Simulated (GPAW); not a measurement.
**Quasiparticle gap of Te2W (2H monolayer) in GPAW**

Wanted: ground state, empty states, screening and self-energy for Te2W (2H monolayer).

Method: PBE and many-body steps on it, plane waves, in GPAW 26.7.0.

## (1) Starting point

The cell holds 3 atoms: 1 W and 2 Te. Cell: a = 4.045 Å, b = 4.045 Å, c = 14.900 Å, α = 90.0°, β = 90.0°, γ = 120.0°. Vacuum lies along c.

The start is a generated structure, not a measured one. Spin-orbit coupling is left out unless a step names it.

## (2) Relaxation

This step: GPAW 26.7.0; DFT, PBE, plane waves, PAW.

Gaps follow bond lengths, so the structure is brought to rest first.

File run.py:

```python
import json
import numpy as np
from gpaw.mpi import world
from ase import Atoms
from ase.constraints import FixSymmetry
from ase.filters import FrechetCellFilter
from ase.optimize import BFGS
from gpaw import GPAW, PW, FermiDirac

atoms = Atoms(['W', 'Te', 'Te'],
    cell=[[4.0449017400, 0.0000000000, 0.0000000000],
      [-2.0224508700, 3.5029876627, 0.0000000000],
      [0.0000000000, 0.0000000000, 14.9000000000]],
    scaled_positions=[[0.3333333333, 0.6666666667, 0.5000000000],
      [0.6666666667, 0.3333333333, 0.6325286202],
      [0.6666666667, 0.3333333333, 0.3674713798]],
    pbc=(True, True, False))
atoms.set_constraint(FixSymmetry(atoms))
atoms.calc = GPAW(mode=PW(550),
    xc='PBE',
    kpts={'size': (9, 9, 1), 'gamma': True},
    occupations=FermiDirac(0.02),
    convergence={'density': 1e-5},
    txt='relax.txt')
steps = []
opt = BFGS(FrechetCellFilter(atoms, mask=[1, 1, 0, 0, 0, 1]), logfile='bfgs.log')
opt.attach(lambda: steps.append([atoms.get_potential_energy(), atoms.cell[:], atoms.positions.copy(), atoms.get_forces()]))
converged = opt.run(fmax=0.03, steps=50)
res = {'converged': bool(converged), 'steps': steps, 'cell': atoms.cell[:], 'frac': atoms.get_scaled_positions()}

if world.rank == 0:
    with open('result.json', 'w') as f:
        json.dump(res, f, default=lambda x: x.tolist())
```

Run with:

```bash
$ mpirun -n 8 gpaw python run.py
```

Numbers of over 12 decimals in the logs are rounded to 6 here.

The log of the run:

```text
Step     Time          Energy          fmax
BFGS:    0       -16.108394        3.416213
BFGS:    1       -16.641838        3.143713
BFGS:    2       -18.070044        1.218546
[...]
BFGS:    7       -18.234124        0.035436
BFGS:    8       -18.234215        0.005153
```

It took 86 s on 8 MPI ranks of Intel Xeon Platinum 8375C at 2.90GHz (Ice Lake), shared host; peak memory 1.8 GiB; 10 min of CPU time.

Relaxation path:

```
step  energy less that of the first step (eV)  largest force (eV/Å)
   1                                   0.0000                2.8010
   2                                  -0.5334                2.5154
   3                                  -1.9616                0.3496
   4                                  -2.0244                1.1335
   5                                  -2.0630                0.4809
   6                                  -2.0769                0.3579
   7                                  -2.1240                0.0615
   8                                  -2.1257                0.0354
   9                                  -2.1258                0.0052
```

The atoms that moved most (Å):

```
atom     dx     dy      dz  length
 Te3  0.000  0.000   0.162   0.162
 Te2  0.000  0.000  -0.162   0.162
```

Final coordinates:

```cif
data_structure
_symmetry_space_group_name_H-M 'P 1'
_symmetry_Int_Tables_number 1
_cell_length_a 3.5489
_cell_length_b 3.5489
_cell_length_c 14.9000
_cell_angle_alpha 90.000
_cell_angle_beta 90.000
_cell_angle_gamma 120.000
_cell_volume 162.52
loop_
_atom_site_label
_atom_site_type_symbol
_atom_site_fract_x
_atom_site_fract_y
_atom_site_fract_z
_atom_site_occupancy
W1 W 0.33333 0.66667 0.50000 1
Te2 Te 0.66667 0.33333 0.62169 1
Te3 Te 0.66667 0.33333 0.37831 1
```

## (3) Ground state

The ground-state density comes first.

File run.py:

```python
import json
import numpy as np
from gpaw.mpi import world
from ase import Atoms
from gpaw import GPAW, PW, FermiDirac

atoms = Atoms(['W', 'Te', 'Te'],
    cell=[[3.5489140775, 0.0000000000, 0.0000000000],
      [-1.7744570388, 3.0734497470, 0.0000000000],
      [0.0000000000, 0.0000000000, 14.9000000000]],
    scaled_positions=[[0.3333333333, 0.6666666667, 0.5000000000],
      [0.6666666667, 0.3333333333, 0.6216867712],
      [0.6666666667, 0.3333333333, 0.3783132288]],
    pbc=(True, True, False))
calc = GPAW(mode=PW(450),
    xc='PBE',
    kpts={'size': (12, 12, 1), 'gamma': True},
    occupations=FermiDirac(0.001),
    nbands=-7,
    convergence={'density': 1e-6, 'bands': -3},
    maxiter=100,
    txt='gs.txt')
atoms.calc = calc
res = {'energy': atoms.get_potential_energy()}
kpts = calc.get_ibz_k_points()
res['kpts'] = kpts
res['eigenvalues'] = [calc.get_eigenvalues(kpt=k) for k in range(len(kpts))]
res['n_electrons'] = calc.get_number_of_electrons()
calc.write('gs.gpw')

if world.rank == 0:
    with open('result.json', 'w') as f:
        json.dump(res, f, default=lambda x: x.tolist())
```

Run with:

```bash
$ mpirun -n 8 gpaw python run.py
```

The log of the run:

```text
__  _  _
 | _ |_)|_||  |
 |__||  | ||/\| - 26.7.0

Input parameters:
  mode=PW(ecut=450.000000),
  convergence={'density': 1e-06, 'bands': -3},
  kpts=MonkhorstPack(size=(12, 12, 1), gamma=True),
  maxiter=100,
  nbands=-7,
  occupations=Occupations(name='fermi-dirac', width=0.001, fixmagmom=False),
  xc=XC(name='PBE')
  [... matrices ...]
Diagonalizing LCAO Hamiltonian
Converting LCAO to pw mode

           Te

        W

           Te

Atoms  # Å, Bohr magnetons
|   | symbol |         x |        y |        z |    initial magnetic moments |
| 0 |      W | -0.000000 | 2.048966 | 7.450000 | ( 0.0000,  0.0000,  0.0000) |
| 1 |     Te |  1.774457 | 1.024483 | 9.263133 | ( 0.0000,  0.0000,  0.0000) |
| 2 |     Te |  1.774457 | 1.024483 | 5.636867 | ( 0.0000,  0.0000,  0.0000) |

Unit cell  # Å
| periodic |         x |        y |         z |   lengths |     angles |
|      yes |  3.548914 | 0.000000 |  0.000000 |  3.548914 |  90.000000 |
|      yes | -1.774457 | 3.073450 |  0.000000 |  3.548914 |  90.000000 |
|       no |  0.000000 | 0.000000 | 14.900000 | 14.900000 | 120.000000 |

Number of symmetries: 12
Symmetry operations  # r_c * U_cc + t_c -> r_c
|    | kind |            matrix            |
|  0 |  σ   |  1, 1, 0,  0,-1, 0,  0, 0, 1 |
|  1 |  C2  |  1, 1, 0,  0,-1, 0,  0, 0,-1 |
|  2 |  E   |  1, 0, 0,  0, 1, 0,  0, 0, 1 |
|  3 |  σ   |  1, 0, 0,  0, 1, 0,  0, 0,-1 |
|  4 |  C3  |  0, 1, 0, -1,-1, 0,  0, 0, 1 |
|  5 |  S3  |  0, 1, 0, -1,-1, 0,  0, 0,-1 |
|  6 |  σ   |  0,-1, 0, -1, 0, 0,  0, 0, 1 |
|  7 |  C2  |  0,-1, 0, -1, 0, 0,  0, 0,-1 |
|  8 |  σ   | -1, 0, 0,  1, 1, 0,  0, 0, 1 |
|  9 |  C2  | -1, 0, 0,  1, 1, 0,  0, 0,-1 |
| 10 |  C3  | -1,-1, 0,  1, 0, 0,  0, 0, 1 |
| 11 |  S3  | -1,-1, 0,  1, 0, 0,  0, 0,-1 |

BZ-sampling:
  Number of BZ points: 144
  Number of IBZ points: 19

  Monkhorst-Pack size: [12, 12, 1]
  Monkhorst-Pack shift: [0.041667, 0.041667, 0.0]

K-points  # in reciprocal-cell coordinates
|     |                                coordinates |     weight |
|   0 | ( -0.00000000,  -0.00000000,   0.00000000) | 0.00694444 |
|   1 | (  0.08333333,  -0.00000000,   0.00000000) | 0.04166667 |
|   2 | (  0.16666667,  -0.08333333,   0.00000000) | 0.04166667 |
|   3 | (  0.16666667,  -0.00000000,   0.00000000) | 0.04166667 |
|   4 | (  0.25000000,  -0.08333333,   0.00000000) | 0.08333333 |
|   5 | (  0.25000000,  -0.00000000,   0.00000000) | 0.04166667 |
|   6 | (  0.33333333,  -0.16666667,   0.00000000) | 0.04166667 |
|   7 | (  0.33333333,  -0.08333333,   0.00000000) | 0.08333333 |
|   8 | (  0.33333333,  -0.00000000,   0.00000000) | 0.04166667 |
|   9 | (  0.33333333,   0.33333333,   0.00000000) | 0.01388889 |
| ... |                                            |            |
|  18 | (  0.50000000,   0.50000000,   0.00000000) | 0.02083333 |

Plane wave coefficients: 3546
Cutoff: 450.000000 eV

Spin-components: 1 (collinear spins)
Bands:           20
Projectors:      16
Spin-degeneracy: 2
Datatype:        complex128

  Storage: CPU
  Wave functions: 21_322_560 bytes (2_665_320 per core)
  Projectors: 24_520_944 bytes (3_065_118 per core)
  [... matrices ...]
Parallelization:
  kpt:    4
  domain: 2
  band:   1

Density:
  Valence electrons: 26.0
  Components: 1
  Grid points: [18 18 75]
  Charge: 0.0  # |e|

Potential:
  Grid points: [18 18 75]

species:
  W:
    name:    Tungsten
    Z:       74.0
    valence: 14
    core:    60
    charge:  0.0  # [|e|]
    compensation charges:
      type: gauss
      rc: 0.40  # [Å]
      lmax: 2
    cutoffs:
      filter: 2.36  # [Å]
      core: 3.02  # [Å]
    projectors
    | kind |    occ | energy [eV] | rcut [Å] |
    |   5s |  2.000 |     -78.830 |    1.344 |
    |   6s |  2.000 |      -5.697 |    1.344 |
    |   5p |  6.000 |     -43.233 |    1.355 |
    |   6p |  0.000 |      -1.367 |    1.355 |
    |   5d |  4.000 |      -4.494 |    1.228 |
    |    d |        |      22.717 |    1.228 |

    Using partial waves for W as LCAO basis

  Te:
    name:    Tellurium
    Z:       52.0
    valence: 6
    core:    46
    charge:  0.0  # [|e|]
    compensation charges:
      type: gauss
      rc: 0.36  # [Å]
      lmax: 2
    cutoffs:
      filter: 2.09  # [Å]
      core: 3.17  # [Å]
    projectors
    | kind |    occ | energy [eV] | rcut [Å] |
    |   5s |  2.000 |     -15.089 |    1.180 |
    |   5p |  4.000 |      -5.955 |    1.196 |
    |    s |        |      12.123 |    1.180 |
    |    p |        |      21.256 |    1.196 |
    |    d |        |       0.000 |    1.238 |

    Using partial waves for Te as LCAO basis

Reference energy: -808353.038523  # eV

eigensolver:
  PPCG
  Converge bands: -3
  niter=2

density mixing:
  MSR1-Mixer
  Pratt-step length: 0.05
  Maximum mixing coefficient: 0.75
  Old densities: 10
  SVD Regularization: 0.005
  Good broyden scale: 1.0
  Trust region scale: 1.0
  Backstep threshold: 4.0
  History deletion threshold: 6.0
  Fourier metric: weight=20.0, sigma=0.015

occupation numbers:
  Fermi-Dirac:
    width: 0.0010  # eV

poisson solver:
  ecut: 3600.000000  # eV

xc functional:
  name: PBE with 2 nearest neighbor stencil

Initialization done in: 2.628 s

convergence criteria:
- Maximum integral of absolute [dens]ity change: 1e-06 electrons / valence electron
- Maximum [total energy] change in last 3 cyles: 0.0005 eV / valence electron
- Maximum integral of absolute [eigenst]ate change: 4e-08 eV^2 / valence electron
maximum number of iterations: 100

SCF iterations
|iter     |     time |      energy | eigst |  dens |
|iter:   1|  |  -18.479276 | +0.34 |       |
|iter:   2|  |  -18.407799 | -0.98 | -1.19 |
|iter:   3|  |  -18.283042 | -1.51 | -1.23 |
|iter:   4|  |  -18.221002 | -1.94 | -1.48 |
|iter:   5|  |  -18.222884 | -3.36 | -2.01 |
|iter:   6|  |  -18.222255c| -3.30 | -2.33 |
|iter:   7|  |  -18.222271c| -4.56 | -3.02 |
|iter:   8|  |  -18.222273c| -5.25 | -3.83 |
|iter:   9|  |  -18.222274c| -5.81 | -4.34 |
|iter:  10|  |  -18.222274c| -6.32 | -4.90 |
|iter:  11|  |  -18.222274c| -6.78 | -5.37 |
|iter:  12|  |  -18.222274c| -7.21 | -6.10c|
|iter:  13|  |  -18.222274c| -7.55c| -6.44c|

Converged in 13 steps
SCF loop duration: 9.757 s (0.751 s/step)
Energy contributions relative to reference atoms: (reference = -808353.038523)
  [... matrices ...]
Energy contributions:
  Kinetic:          19.512168
  Coulomb:         -19.892473
  Zero:              0.168883
  External:          0.000000
  Xc:              -18.010852
  Entropy:          -0.000000
  Spinorbit:         0.000000
  ----------------------------
  Free energy:     -18.222274
  Extrapolated:    -18.222274

dipole moment: (3.004003, -1.734474, -0.000407)  # |e|*Ang

Fermi level: 1.376
Eigenvalues  # (at kpt = [-0.000, -0.000, 0.000])
| band index |      eig [eV] | occ [0-2] |
|          0 |       -72.393 |     2.000 |
|        ... |               |           |
|          5 |       -10.485 |     2.000 |
|          6 |        -4.225 |     2.000 |
|          7 |        -0.639 |     2.000 |
|          8 |        -0.474 |     2.000 |
|          9 |        -0.474 |     2.000 |
|         10 |         0.444 |     2.000 |
|         11 |         0.444 |     2.000 |
|         12 |         0.823 |     2.000 |
|         13 |         4.412 |     0.000 |
|         14 |         4.412 |     0.000 |
|         15 |         4.685 |     0.000 |
|         16 |         4.685 |     0.000 |
|         17 |         5.145 |     0.000 |
|         18 |         6.046 |     0.000 |
|         19 |         6.665 |     0.000 |

Gap: 1.081 eV
Transition (v -> c):
  (s=0, k=9, n=12, [0.33, 0.33, 0.00]) -> (s=0, k=9, n=13, [0.33, 0.33, 0.00])
No difference between direct/indirect transitions
vacuum-level: 6.044  # V
# Writing to gs.gpw (mode='')
  [... matrices ...]
```

Wall time 16 s (8 MPI ranks); peak memory 1.4 GiB.

This step gave:

- total energy: -18.22 eV
- gap: 1.081 eV
- k of the valence top: 0.3333, 0.3333, 0
- k of the conduction bottom: 0.3333, 0.3333, 0
- least direct gap: 1.081 eV

The gap is direct, at (0.333, 0.333, 0.000).

## (4) Empty states on the mesh, 9×9×1 mesh, 274 bands

The sums over transitions need many empty states on a uniform mesh; this step solves for them.

File run.py:

```python
import json
import numpy as np
from gpaw.mpi import world
from gpaw import GPAW

calc = GPAW('gs.gpw').fixed_density(kpts={'size': (9, 9, 1), 'gamma': True},
    parallel={'domain': 1, 'band': 1},
    txt='nscf.txt')
calc.diagonalize_full_hamiltonian(nbands=274)
calc.write('full.gpw', mode='all')
res = {}
kpts = calc.get_ibz_k_points()
res['kpts'] = kpts
res['eigenvalues'] = [calc.get_eigenvalues(kpt=k) for k in range(len(kpts))]
res['n_electrons'] = calc.get_number_of_electrons()

if world.rank == 0:
    with open('result.json', 'w') as f:
        json.dump(res, f, default=lambda x: x.tolist())
```

Run with:

```bash
$ mpirun -n 8 gpaw python run.py
```

The log of the run:

```text
Diagonalizing LCAO Hamiltonian
Converting LCAO to pw mode
convergence criteria:
- Maximum integral of absolute [eigenst]ate change: 4e-08 eV^2 / valence electron
maximum number of iterations: 100

SCF iterations
|iter     |     time |      energy | eigst |  dens |
|iter:   1|  |             | +0.23 |       |
|iter:   2|  |             | -1.06 |       |
|iter:   3|  |             | -2.08 |       |
[...]
|iter:  11|  |             | -6.88 |       |
|iter:  12|  |             | -7.39 |       |
|iter:  13|  |             | -7.74c|       |
SCF steps: 13
  __  _  _
 | _ |_)|_||  |
 |__||  | ||/\| - 26.7.0

Input parameters:
  mode=PW(ecut=450.000000),
  convergence={'density': 1e-06, 'bands': -3},
  gpts=array([18, 18, 75]),
  kpts=MonkhorstPack(size=(9, 9, 1), gamma=True),
  maxiter=100,
  nbands=20,
  occupations=Occupations(name='fermi-dirac', width=0.001, fixmagmom=False),
  parallel={'domain': 1, 'band': 1},
  xc=XC(name='PBE')
Matrix size: 3507x3507
# Writing to full.gpw (mode='all')
  [... matrices ...]

timing:  # [seconds]
  Total: 75.720  # ━━━━━━━━━━━━━━━━━━━━━━━━━━━━━━━━━━━━━━━━━━━━━━━━━━━━━━━━━━
```

Elapsed: 85 s, on 8 MPI ranks; peak memory 7.9 GiB; 10 min of CPU time.

Numbers from this step:

* gap: 1.081 eV
* k of the valence top: 0.3333, 0.3333, 0
* k of the conduction bottom: 0.3333, 0.3333, 0
* least direct gap: 1.081 eV
* k points computed: 12
* lowest point of the top converged band, above the valence top: 74.0122 eV

On this mesh the gap is 1.081 eV.

(Continued in part 2 of 2.)

[Paths, hosts, dates, memory and timing lines, banners, echoed tables and standing remarks are left out of the program output.]

[Logs are printed without paths, hosts, clocks, repeated set-up lines and the standing remarks that a program may print on its own settings, such as how far it seeks lower states.]

[Runs of the session that timed out or met a known fault of the program may be left out.]

[Hosts, paths, dates, database ids (printed as entryN), source tags and the programs' standing remarks are cut or masked in the printed files.]
